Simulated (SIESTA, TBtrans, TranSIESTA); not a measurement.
## 5 atomic layers of AlAs(001), As-terminated, between Pt(100) leads: electron transport

Which level of theory is enough for the transmission of 5 atomic layers of AlAs(001), As-terminated, between Pt(100) leads? The current runs along the third cell vector; the first and last atoms are layers of the leads.

Calculated with SIESTA 5.4.2, TranSIESTA 5.4.2 and TBtrans 5.4.2; PBE, numerical atomic orbitals (DZP), PseudoDojo norm-conserving files converted to PSML; other levels are named step by step, in the first sound run; inputs show where later runs differ.

### Step 1. Set-up

The cell holds 31 atoms: 26 Pt, 3 As and 2 Al. Its edges and angles: a = 3.970 Å, b = 3.970 Å, c = 33.105 Å, α = 90.0°, β = 90.0°, γ = 90.0°. Regions: left electrode layer, 8 atoms (8 Pt); scattering region, 15 atoms (10 Pt, 3 As and 2 Al); right electrode layer, 8 atoms (8 Pt). The structure's axis is c.

Structure file:

```xyz
31
Lattice="3.9700 0.0000 0.0000 0.0000 3.9700 0.0000 0.0000 0.0000 33.1046" Properties=species:S:1:pos:R:3 pbc="T T T"
Pt    0.0000    0.0000    0.9925
Pt    1.9850    1.9850    0.9925
Pt    1.9850    0.0000    2.9775
Pt    0.0000    1.9850    2.9775
Pt    0.0000    0.0000    4.9625
Pt    1.9850    1.9850    4.9625
Pt    1.9850    0.0000    6.9475
Pt    0.0000    1.9850    6.9475
Pt    0.0000    0.0000    8.9325
Pt    1.9850    1.9850    8.9325
Pt    1.9850    0.0000   10.9175
Pt    0.0000    1.9850   10.9175
As    0.0000    0.0000   12.6428
Al    1.9850    0.0000   14.1013
As    1.9850    1.9850   15.5598
Al    0.0000    1.9850   17.0183
As    0.0000    0.0000   18.4768
Pt    1.9850    0.0000   20.2021
Pt    0.0000    1.9850   20.2021
Pt    0.0000    0.0000   22.1871
Pt    1.9850    1.9850   22.1871
Pt    1.9850    0.0000   24.1721
Pt    0.0000    1.9850   24.1721
Pt    0.0000    0.0000   26.1571
Pt    1.9850    1.9850   26.1571
Pt    1.9850    0.0000   28.1421
Pt    0.0000    1.9850   28.1421
Pt    0.0000    0.0000   30.1271
Pt    1.9850    1.9850   30.1271
Pt    1.9850    0.0000   32.1121
Pt    0.0000    1.9850   32.1121
```

### Step 2. The electrode

The half-infinite leads enter through self-energies, which come from the Hamiltonian of one bulk principal layer. This run also gives the lead's Fermi level, to which the junction is matched.

ELEC.fdf reads:

```
SystemLabel ELEC
NumberOfAtoms 8
NumberOfSpecies 3
%block ChemicalSpeciesLabel
  1 78 Pt
  2 33 As
  3 13 Al
%endblock ChemicalSpeciesLabel
LatticeConstant 1.0 Ang
%block LatticeVectors
  3.970000 0.000000 0.000000
  0.000000 3.970000 0.000000
  0.000000 0.000000 7.940000
%endblock LatticeVectors
AtomicCoordinatesFormat Ang
%block AtomicCoordinatesAndAtomicSpecies
  0.000000 0.000000 0.992500 1
  1.985000 1.985000 0.992500 1
  1.985000 0.000000 2.977500 1
  0.000000 1.985000 2.977500 1
  0.000000 0.000000 4.962500 1
  1.985000 1.985000 4.962500 1
  1.985000 0.000000 6.947500 1
  0.000000 1.985000 6.947500 1
%endblock AtomicCoordinatesAndAtomicSpecies
XC.Functional GGA
XC.Authors PBE
PAO.BasisSize DZP
PAO.EnergyShift 0.01 Ry
PAO.SplitNorm 0.15
Mesh.Cutoff 300 Ry
ElectronicTemperature 300 K
Spin non-polarized
MaxSCFIterations 200
SCF.MustConverge true
SCF.DM.Tolerance 0.0001
SCF.H.Tolerance 0.001 eV
SCF.Mixer.Method Pulay
SCF.Mixer.Weight 0.05
SCF.Mixer.History 10
WriteMullikenPop 1
%block kgrid.MonkhorstPack
  8 0 0 0.0
  0 8 0 0.0
  0 0 12 0.0
%endblock kgrid.MonkhorstPack
Diag.ParallelOverK true
TS.HS.Save true
TS.DE.Save true
```

On the command line:

```sh
$ OMP_NUM_THREADS=1 mpirun -n 4 siesta ELEC.fdf > dzp.lead.out
```

Output:

```text
[set-up: chosen lines alone; mixer, timer, moment and ruler lines and repeats of a warning are left out throughout]
                           *  WELCOME TO SIESTA  *
reinit: Reading from file ELEC.fdf
reinit: System Label: ELEC
Semicore shell(s) with  8 electrons included in the valence for Pt
Semicore shell(s) with 10 electrons included in the valence for As
%block PAO.Basis                 # Define Basis set
# WARNING: This information might be incomplete!
Pt                    5                    # Species label, number of l-shells
 n=5   0   1                         # n, l, Nzeta
   2.496
   1.000
 n=6   0   2                         # n, l, Nzeta
   6.393      4.658
   1.000      1.000
 n=5   1   1                         # n, l, Nzeta
   2.949
   1.000
 n=6   1   1                         # n, l, Nzeta
   6.393
   1.000
 n=5   2   2                         # n, l, Nzeta
   4.859      3.270
   1.000      1.000
As                    4                    # Species label, number of l-shells
 n=4   0   2                         # n, l, Nzeta
   4.878      3.442
   1.000      1.000
 n=4   1   2                         # n, l, Nzeta
   6.330      4.543
   1.000      1.000
 n=3   2   1                         # n, l, Nzeta
   2.547
   1.000
 n=4   2   1                         # n, l, Nzeta
   6.330
   1.000
Al                    2                    # Species label, number of l-shells
 n=3   0   2                         # n, l, Nzeta
   6.130      4.449
   1.000      1.000
 n=3   1   2 P   1                   # n, l, Nzeta, Polarization, NzetaPol
   7.969      5.883
   1.000      1.000
%endblock PAO.Basis
siesta: System type = bulk
initatomlists: Number of atoms, orbitals, and projectors:      8   152   256
redata: Spin configuration                          = none
redata: Mesh Cutoff                                 =   300.0000 Ry
redata: Max. number of SCF Iter                     =      200
Total number of electrons:   144.000000
siesta: k-grid: Number of k-points = 424
Attempting to read DM from file... Failed...
InitMesh: MESH = 48 x 48 x 90 = 207360
InitMesh: Mesh cutoff (required, used) =   300.000   355.096 Ry
[...]
iscf     Eharris(eV)        E_KS(eV)     FreeEng(eV)     dDmax    Ef(eV) dHmax(eV)
   scf:    1   -28371.127373   -28402.120645   -28402.149347  1.024533  0.466691  9.488851
   scf:    2   -28409.007988   -28405.614736   -28405.644278  0.077536  0.211273  8.510720
   scf:    3   -28426.274392   -28419.865586   -28419.902505  0.588561 -2.044163  0.101860
   scf:    4   -28419.871325   -28419.872344   -28419.909075  0.014690 -1.982768  0.155258
   scf:    5   -28419.874592   -28419.873744   -28419.911260  0.011533 -2.054573  0.011317
   scf:    6   -28419.873745   -28419.873745   -28419.911264  0.000118 -2.055221  0.009503
   scf:    7   -28419.873738   -28419.873744   -28419.911273  0.000676 -2.060501  0.000355
mix: Pulay -- inversion failed, > SVD [rank/size] 3 / 6
   scf:    8   -28419.873744   -28419.873744   -28419.911273  0.000019 -2.060435  0.000077
SCF Convergence by DM+H criterion
max |DM_out - DM_in|         :     0.0000192685
max |H_out - H_in|      (eV) :     0.0000774603
SCF cycle converged after 8 iterations
[...]
siesta: E_KS(eV) =           -28419.8737
[...]
Max    0.005025    constrained
[...]
siesta: Final energy (eV):
siesta:  Band Struct. =   -4672.665857
siesta:       Kinetic =    8100.713363
siesta:       Hartree =    4254.473955
siesta:         Edftu =       0.000000
siesta:       Eso     =       0.000000
siesta:    Ext. field =       0.000000
siesta:         Exch. =   -4855.865259
siesta:         Corr. =    -313.940213
siesta:     Bulk bias =       0.000000
siesta:   Exch.-corr. =   -5169.805471
siesta:  Ion-electron =  -17576.542011
siesta:       Ion-ion =  -18028.713579
siesta:       Ekinion =       0.000000
siesta: D3 dispersion =       0.000000
siesta:         Total =  -28419.873744
siesta:         Fermi =      -2.060435
[...]
WARNING: BASIS_ENTHALPY and BASIS_HARRIS_ENTHALPY files are deprecated. They will be removed in future releases.
[...]
Mulliken Atomic Populations:
Atom #   charge [q] valence [e]  Species
     1     0.000000   18.000000  Pt
     2    -0.000000   18.000000  Pt
     3     0.000000   18.000000  Pt
     4    -0.000000   18.000000  Pt
     5     0.000000   18.000000  Pt
     6    -0.000000   18.000000  Pt
     7     0.000000   18.000000  Pt
     8    -0.000000   18.000000  Pt
--------------------
 Total     0.000000
[...]
Job completed
Job completed
```

Run time: 25 s. Hardware: 4 MPI ranks of Arm Neoverse V1, shared host; peak memory 0.83 GiB.

This step gave:

| Item | Value |
| --- | --- |
| free energy | -28419.9113 eV |
| Fermi energy | -2.060 eV |
| orbitals | 152 |
| largest coupling past the next principal layer | 0 eV |

SIESTA lists orbital radii in bohr. The longest on the lead's atoms, 6.39 bohr, is 3.38 Å, so two such orbitals overlap up to 6.77 Å; the nearest atoms of layers two apart are 10.12 Å apart. The projectors of the pseudopotentials let the Hamiltonian reach a little farther than the overlap.

A principal layer may touch only the next one. The stored Hamiltonian has no element past the next layer.

(Continued in part 2 of 4.)

[Logs are printed without paths, hosts, clocks, repeated set-up lines and the standing remarks that a program may print on its own settings, such as how far it seeks lower states.]

[Hosts, paths, dates, database ids (printed as entryN), source tags and the programs' standing remarks are cut or masked in the printed files.]

[The hand estimate by Mott's formula is printed only where it lies within 25 % of the full integral.]
